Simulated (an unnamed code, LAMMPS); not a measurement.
# A ladder of settings on glassy 74SiO2-21Na2O-5TiO2 (mol %) (117 atoms), part 3 of 4

One fixed geometry of glassy 74SiO2-21Na2O-5TiO2 (mol %) (117 atoms) is solved on a ladder of settings. A setting counts as converged where the r.m.s. difference of forces stays under 1 % of the r.m.s. force.

unnamed code; Kohn-Sham DFT, PBE, PAW (set soft_2), plane waves.

The cell: 29 Si, 16 Na, 2 Ti and 70 O. The quench rate of 8 K/ps far exceeds what a furnace or splat quench reaches. The network of bonds at the start is that of the classical potential that made the cell. Only the Γ point is sampled in the main run, in a cell whose shortest periodic width is 12 Å.

So far. Step 7 (Dispersion D4): Forces differ from the reference by 336 meV/Å r.m.s., 40 % of their size; the pressure by +0.26 GPa. The program warns that the dispersion model switches parameters near this geometry, so part of the change in forces and pressure may be an artefact. Step 8 (Spin polarised): Forces differ from the reference by 0.013 meV/Å r.m.s., 0.0016 % of their size. It took 32 s and 15 cycles; the reference's time can't be set against it, since the two runs asked for unlike analyses.

## (9) Support functions low

With localised support functions most steps grow linearly with size, though the diagonalisation grows faster unless the density matrix is cut; this run measures error and cost at this size.

This step: Kohn-Sham DFT, PBE, PAW (set soft_2), localised support functions (low) (unnamed code).

Contents of input.yaml:

```yaml
crystal:
  lattice:
    - [11.77391, 0.0, 0.0]
    - [0.0, 11.77391, 0.0]
    - [0.0, 0.0, 11.77391]
  atoms:
    [... the 117 atom lines of step 3 ...]
kpoints:
  mp_grid: { grid: [1, 1, 1] }
hamiltonian:
  xc: pbe
scf:
  occupations: { method: fixed }
  eigensolver: { kind: { support_functions: { accuracy: low } } }
  max_iter: 150
output:
  forces: true
  stress: true
  populations: true
  dos:
    method: { smearing: { sigma: 0.08 } }
    de: 0.1
    projected: { site_lists: { Na: [Na], O: [O], Si: [Si], Ti: [Ti] } }
  eigenvalues: true
```

On the command line:

```
$ dft run input.yaml --threads 8 --pin off --max-ram 15872MiB --backend cpu --events-out ev --progress --plain --runs-dir out
```

Numbers of over 12 decimals in the logs are rounded to 6 here.

Log:

```text
Warning: scf.eigensolver.kind.support_functions: disabling space-group detection — the functions' gradient is summed over unrotated k-points, so no spatial operation reduces the k-mesh or symmetrises the density; time reversal is kept, so that k and −k are solved as one point where they differ and the mesh holds both, and exact exchange and, on two spinor components, a DFT+U term hold to it where the run has them: [...]
settings of this run that can trade accuracy for cost: scf.eigensolver.kind.support_functions; scf.eigensolver.kind.support_functions.accuracy: low [...]
[...]
Crystal: 117 atoms, lattice volume = 1632.158 Å³
Basis set: ecut = 420 eV, 31919 PW (Γ), exchange–correlation on 180×180×180 points (8 copies of the dense FFT grid, shifted against one another)
Bands: 423, of which v1, the nominal top of the filled ones, is band 352 counted from 1 (351 counted from 0)
Symmetry: 1 space group operations
k-points: 1
[...]
SCF iter   1: F=—  HF=-87056.531994 eV  |F-HF|=—  |Δ(HF+E_count)|=         —  Δρ=1.04e-1  dr2=1.84e2  ethr=1.00e-1
[...]
SCF iter  13: F=—  HF=-87060.548984 eV  |F-HF|=—  |Δ(HF+E_count)|=   2.41e-3  Δρ=4.89e-5  dr2=7.07e-5  ethr=2.39e-8  κ⁻¹=1.9e-4(r=7)
SCF iter  14: F=-87060.550829 eV  HF=-87060.550833 eV  |F-HF|=4.52e-6  |Δ(HF+E_count)|=   1.85e-3  Δρ=2.19e-5  dr2=1.59e-5  ethr=1.00e-8
SCF 1 converged in 14 iterations: F = -87060.581484 eV  dr2 = 1.59e-5
[...]
output.dos: on the support functions the solved levels are converged up to 6.712 eV from the Fermi level, so that the curves end at 6.211 eV, below the run's highest bands: a larger scf.n_extra_bands or scf.max_iter (beside forces or a stress its default or more) can extend them
SCF converged after 14 iterations
Stability not checked: this state was not tested for a lower state beside it, because the mixer in use, unlike msr1, does not test its closes by its own steps (another_mixer; see scf.mixing.algorithm and scf.lower_state_search)
Free energy (F): -87060.581484 eV
[...]
Internal energy: -87060.581484 eV  (E = F + TS)
E sigma→0 (E₀):  -87060.581484 eV
Fermi energy:    4.257462 eV
[...]
Σ components = -87060.581484   (vs F -87060.581484, Δ=0.00e0)
--- Forces (eV/Å), atoms counted from 1 ---
  atom   1  Si    -0.21865146    -1.40325779     0.11603239
  atom   2  Si     0.48229550     0.49804364     0.84595270
  atom   3  Si     1.76385603     1.24973089    -0.67737652
  atom   4  Si     0.32446628    -1.39260214     0.00157076
[...]
atom 117  O      0.45751089     0.33943500     2.17505797
  max |Σ_I F_I| component: 2.54e-3 eV/Å
--- Stress (GPa, compression-positive) ---
        7.182803      -0.212525       0.658854
       -0.212526       3.244840       0.287493
        0.658854       0.287495       4.852958
  P = ⅓ Tr σ = 5.0935 GPa (50.935 kbar)
--- Band table (eV) ---
[...]
--- Löwdin populations: 117 sites ---
  site symbol       q [e]
     0     Si      2.3026
     1     Si      2.2865
     2     Si      2.3360
[...]
116      O      6.9958
  spilling = 0.010310 (of n_electrons = 704.000000)
[...]
```

It took 45 s on 8 threads of AMD EPYC 9R45, shared host; peak memory 4.5 GiB.

The program notes that the band table was not solved further than the SCF left it and it switched symmetry off.

Keys that differ from the reference: support_functions.accuracy = "low" and scf.max_iter = 150.

Forces differ from the reference by 0.69 meV/Å r.m.s., 0.083 % of their size, well within a tolerance of 1 %; the energy by -4.6 meV/atom. It took 45 s and 14 cycles; the reference's time can't be set against it, since the two runs asked for unlike analyses.

## (10) Own harder PAW set (930 eV)

Another set of potentials is tried, to see how much of the result hangs on them. Both sets freeze the same number of core electrons. Besides, the cutoff goes from 420 to 930 eV.

This step: Kohn-Sham DFT, PBE, PAW (dft set), plane waves (unnamed code).

input.yaml, the sections that differ from step 9:

```yaml
hamiltonian:
  xc: pbe
  pseudopotentials: { kind: paw, source: dft }
scf:
  occupations: { method: fixed }
output:
  forces: true
  stress: true
  populations: true
  dos:
    method: { smearing: { sigma: 0.1 } }
    de: 0.1
    projected: { site_lists: { Na: [Na], O: [O], Si: [Si], Ti: [Ti] } }
  eigenvalues: true
# crystal, kpoints: as in step 9
```

Log:

```text
Ti: projections on atomic orbitals take those of the free atom [Ne] 3s2 3p6 3d2 4s2, of charge +0.00 (hamiltonian.pseudopotentials.projection_atoms); the dataset's partial waves leave at most 3.9e-6 of an orbital's norm unspanned inside its sphere
[...]
Crystal: 117 atoms, lattice volume = 1632.158 Å³
Basis set: ecut = 930 eV, 105399 PW (Γ), exchange–correlation on 270×270×270 points (8 copies of the dense FFT grid, shifted against one another)
Bands: 469, of which v1, the nominal top of the filled ones, is band 352 counted from 1 (351 counted from 0)
Symmetry: 1 space group operations
[...]
k-points: 1
[...]
SCF iter   1: F=—  HF=-87128.582190 eV  |F-HF|=—  |Δ(HF+E_count)|=         —  Δρ=1.21e-1  dr2=2.09e2  ethr=3.10e-3  ⟨swp⟩=6.0  Hψ=1754  notcnv=0  defer=111
[...]
SCF iter  14: F=—  HF=-87058.168198 eV  |F-HF|=—  |Δ(HF+E_count)|=   2.83e-7  Δρ=3.68e-6  dr2=1.68e-7  ethr=1.42e-11  ⟨swp⟩=23.0  Hψ=3318  notcnv=0
SCF iter  15: F=-87058.168198 eV  HF=-87058.168198 eV  |F-HF|=2.66e-9  |Δ(HF+E_count)|=   2.82e-9  Δρ=1.05e-6  dr2=1.70e-8  ethr=1.42e-11  ⟨swp⟩=5.0  Hψ=1679  notcnv=0
SCF 1 converged in 15 iterations: F = -87058.168198 eV  dr2 = 1.70e-8
[...]
SCF converged after 15 iterations
Free energy (F): -87058.168198 eV
[...]
Internal energy: -87058.168198 eV  (E = F + TS)
E sigma→0 (E₀):  -87058.168198 eV
Fermi energy:    4.180666 eV
[...]
Σ components = -87058.168198   (vs F -87058.168198, Δ=0.00e0)
--- Forces (eV/Å), atoms counted from 1 ---
  atom   1  Si    -0.21917048    -1.41254942     0.12512989
  atom   2  Si     0.48287230     0.50762738     0.84318592
  atom   3  Si     1.77034676     1.24582044    -0.67130910
  atom   4  Si     0.31818786    -1.39119374     0.00181057
[...]
atom 117  O      0.45051331     0.33897871     2.16714424
  max |Σ_I F_I| component: 3.94e-5 eV/Å
--- Stress (GPa, compression-positive) ---
        7.118968      -0.214901       0.657106
       -0.214901       3.177000       0.287774
        0.657106       0.287774       4.787809
  P = ⅓ Tr σ = 5.0279 GPa (50.279 kbar)
--- Band table (eV) ---
[...]
--- Löwdin populations: 117 sites ---
  site symbol       q [e]
     0     Si      2.2457
     1     Si      2.2307
     2     Si      2.2794
[...]
116      O      7.0165
  spilling = 0.009756 (of n_electrons = 704.000000)
```

Wall time 21 s (8 threads); peak memory 7.5 GiB.

Keys that differ from the reference: hamiltonian.pseudopotentials.kind = "paw" and hamiltonian.pseudopotentials.source = "dft".

Forces differ from the reference by 5.1 meV/Å r.m.s., 0.60 % of their size; the pressure by -0.064 GPa. It took 21 s and 15 cycles; the reference's time can't be set against it, since the two runs asked for unlike analyses.

## (11) K-mesh 2×2×2

A denser mesh tests the sampling of the Brillouin zone.

This step: Kohn-Sham DFT, PBE, PAW (set soft_2), plane waves (unnamed code).

input.yaml, the sections that differ from step 10:

```yaml
kpoints:
  mp_grid: { grid: [2, 2, 2] }
hamiltonian:
  xc: pbe
output:
  forces: true
  stress: true
  populations: intrinsic
  dos:
    method: { smearing: { sigma: 0.1 } }
    de: 0.1
    projected: { site_lists: { Na: [Na], O: [O], Si: [Si], Ti: [Ti] } }
  eigenvalues: true
# crystal, scf: as in step 10
```

Log:

```text
[...]
Crystal: 117 atoms, lattice volume = 1632.158 Å³
Basis set: ecut = 420 eV, 31919 PW (Γ), exchange–correlation on 160×160×160 points (8 copies of the dense FFT grid, shifted against one another)
Bands: 469, of which v1, the nominal top of the filled ones, is band 352 counted from 1 (351 counted from 0)
Symmetry: 1 space group operations
[...]
k-points: 8
[...]
SCF iter   1: F=—  HF=-87060.096348 eV  |F-HF|=—  |Δ(HF+E_count)|=         —  Δρ=2.40e-3  dr2=1.68e-1  ethr=1.77e-3  ⟨swp⟩=4.0  Hψ=14534  notcnv=0  defer=912
[...]
SCF iter  10: F=—  HF=-87060.067759 eV  |F-HF|=—  |Δ(HF+E_count)|=   1.48e-7  Δρ=2.69e-6  dr2=1.49e-7  ethr=1.42e-11  ⟨swp⟩=16.8  Hψ=22825  notcnv=0
SCF iter  11: F=-87060.067759 eV  HF=-87060.067759 eV  |F-HF|=1.04e-8  |Δ(HF+E_count)|=   1.46e-8  Δρ=1.06e-6  dr2=2.13e-8  ethr=1.42e-11  ⟨swp⟩=4.9  Hψ=11177  notcnv=0
SCF 1 converged in 11 iterations: F = -87060.067759 eV  dr2 = 2.13e-8
[...]
SCF converged after 11 iterations
Free energy (F): -87060.067759 eV
[...]
Internal energy: -87060.067759 eV  (E = F + TS)
E sigma→0 (E₀):  -87060.067759 eV
Fermi energy:    4.254094 eV
[...]
Σ components = -87060.067759   (vs F -87060.067759, Δ=0.00e0)
--- Forces (eV/Å), atoms counted from 1 ---
  atom   1  Si    -0.21830137    -1.40247829     0.11500913
  atom   2  Si     0.48253770     0.49823772     0.84505905
  atom   3  Si     1.75836864     1.25141683    -0.68254538
  atom   4  Si     0.32178031    -1.39326907     0.00103036
[...]
atom 117  O      0.46028017     0.33935489     2.17910072
  max |Σ_I F_I| component: 1.17e-4 eV/Å
--- Stress (GPa, compression-positive) ---
        7.179564      -0.213415       0.659647
       -0.213416       3.247768       0.286045
        0.659647       0.286045       4.854633
  P = ⅓ Tr σ = 5.0940 GPa (50.940 kbar)
--- Band table (eV; the first three rows and the last of 8) ---
[...]
--- intrinsic populations: 117 sites ---
  site symbol       q [e]
     0     Si      2.3184
     1     Si      2.3034
     2     Si      2.3516
[...]
116      O      7.1032
  spilling = 0.000000 (of n_electrons = 704.000000)
```

The job ended after 60 s (8 threads; peak memory 12 GiB).

The program notes that it cut back its work space to fit the memory limit.

Forces differ from the reference by 1.9 meV/Å r.m.s., 0.23 % of their size, well within a tolerance of 1 %; the energy by -0.21 meV/atom and the gap by -0.0094 eV. It took 60 s and 11 cycles; the reference's time can't be set against it, since the two runs asked for unlike analyses.

## (12) A changed input

A doubtful change is made on purpose, to see how the program answers.

input.yaml, the sections that differ from step 11:

```yaml
kpoints:
  mp_grid: { grid: [1, 1, 1] }
scf:
  occupations: { method: fixed }
  max_iter: 60
output:
  forces: true
magnetization:
  spin_polarized: many
# crystal, hamiltonian: as in step 11
```

Log:

```text
Error: YAML parse error: error: line 134 column 19: invalid boolean (strict mode expects true/false)
   --> <input>:134:19
    |
132 |   forces: true
133 | magnetization:
134 |   spin_polarized: many
    |                   ^ invalid boolean (strict mode expects true/false)
```

Run time: 0.02 s. Hardware: 8 threads; peak memory 0.03 GiB.

The run ended with an error.

The program's message: “Error: YAML parse error: error: line 134 column 19: invalid boolean (strict mode expects true/false)”

The fault in the input: a value that the key doesn't take (magnetization.spin_polarized = "many"). The fix is to take out magnetization.spin_polarized.

## (13) The ladder side by side

Each row is set against the plane-wave reference (Kohn-Sham DFT, PBE, PAW (set soft_2), plane waves; r.m.s. force component 0.836 eV/Å). Energies are set beside the reference only for runs with its functional, potentials and electron count. The program adds a Pulay correction for the finite basis to its stress, so pressure follows the cutoff otherwise than in a code without one. Times are for 8 threads of AMD EPYC 9R45, shared host. The reference's time includes grids, which some other runs skip.

```
                        run  Δ force, r.m.s. (meV/Å)  share of r.m.s. force (%)  Δ energy (meV/atom)  Δ pressure (GPa)  Δ gap (eV)  cycles   time  host memory (GiB)
                  reference                        -                          -                    -                 -           -      11  6.5 s                2.5
              accuracy high                    0.009                     0.0011                    0                 0           0      13  7.1 s                2.6
              cutoff 500 eV                    0.413                     0.0494                -3.05            0.0112      2.0e-4      11  7.7 s                3.1
 functional r2SCAN (500 eV)                      129                       15.4                    -             -4.24       0.276      11   14 s                5.0
            dispersion D4 ‡                      336                       40.2                    -             0.260           0      11  6.3 s                2.5
           spin polarised §                    0.013                     0.0016                    0                 0     -1.0e-4      15   32 s                3.7
      support functions low                    0.694                     0.0829                -4.60            0.0017      5.0e-4      14   45 s                4.5
own harder PAW set (930 eV)                     5.06                      0.605                    -           -0.0639     -0.0028      15   21 s                7.5
               k-mesh 2×2×2                     1.94                      0.232               -0.213            0.0022     -0.0094      11   60 s                 12
```

‡ The program warns that the dispersion model switches parameters near this geometry, so part of these differences may be an artefact. § No starting moments were typed, so this run doesn't test for magnetism.

## (14) The reference in detail

The comparisons rest on this run, so its electronic structure is set out here.

Length of the force by element:

```
element  coordination  atoms  mean length of the force (eV/Å)  spread  least   most
     Na           all     16                            0.373   0.151  0.168  0.606
      O           all     70                             1.41   0.599  0.360   2.84
     Si           all     29                             1.52   0.554  0.388   2.72
     Ti           all      2                             1.26   0.270  0.986   1.53
```

Löwdin charges by element (they lack the spilled electrons, 0.062 e an atom on average):

```
element  coordination  atoms  mean charge (e)  spread  least    most
     Na           all     16            0.807  0.0146  0.783   0.837
      O           all     70           -0.840  0.0821  -1.04  -0.678
     Si           all     29             1.73  0.0558   1.58    1.81
     Ti           all      2             1.44  0.0151   1.43    1.46
```

Density of states as counts of states in windows of 1 eV (from the Fermi level), total and the larger projections:

```
from (eV)  to (eV)  total   O p  Si p  Ti d
      -14      -12    0.0   0.0   0.0   0.0
      -12      -11    6.6   4.4   0.3   0.0
      -11      -10   12.8   8.7   0.8   0.0
      -10       -9   13.3   9.4   1.3   0.0
       -9       -8   22.5  16.6   3.4   0.1
       -8       -7   32.8  25.4   6.2   0.1
       -7       -6   19.1  14.3   2.3   1.1
       -6       -5   52.6  43.8   4.3   0.6
       -5       -4   71.7  63.4   3.4   1.0
       -4       -3   73.4  67.2   2.3   0.7
       -3       -2   61.5  57.9   1.3   0.3
       -2       -1   39.4  37.3   0.8   0.1
       -1        0   13.1  12.4   0.3   0.0
        0        1    1.4   1.4   0.0   0.0
        1        2    6.0   0.9   0.1   4.7
        2        3   10.0   1.4   0.2   6.0
        3        4    8.2   0.9   0.5   2.5
        4        5   13.9   1.3   1.9   1.2
```

With fixed occupations the program's Fermi level is the highest filled level; weight inside the gap is the broadening of levels at its edges.

Between -26 and -14 eV lie 236 more states.

The stored curve holds about 656 of the 704 electrons; the rest, give or take the few that broadening carries across the Fermi level, lie in deeper levels below its range.

The levels nearest the highest filled one (over half full), pooled over k-points and spins:

```
level less the highest filled one (eV)  occupation
                                -0.817           2
                                -0.787           2
                                -0.625           2
                                -0.544           2
                                -0.467           2
                                     0           2
                                  1.30           0
                                  1.51           0
                                  1.71           0
                                  2.21           0
                                  2.24           0
                                  2.42           0
```

(Part 3 of 4 ends here.)

[Logs are printed without paths, hosts, clocks, repeated set-up lines and the standing remarks that a program may print on its own settings, such as how far it seeks lower states.]

[Hosts, paths, dates, database ids (printed as entryN), source tags and the programs' standing remarks are cut or masked in the printed files.]
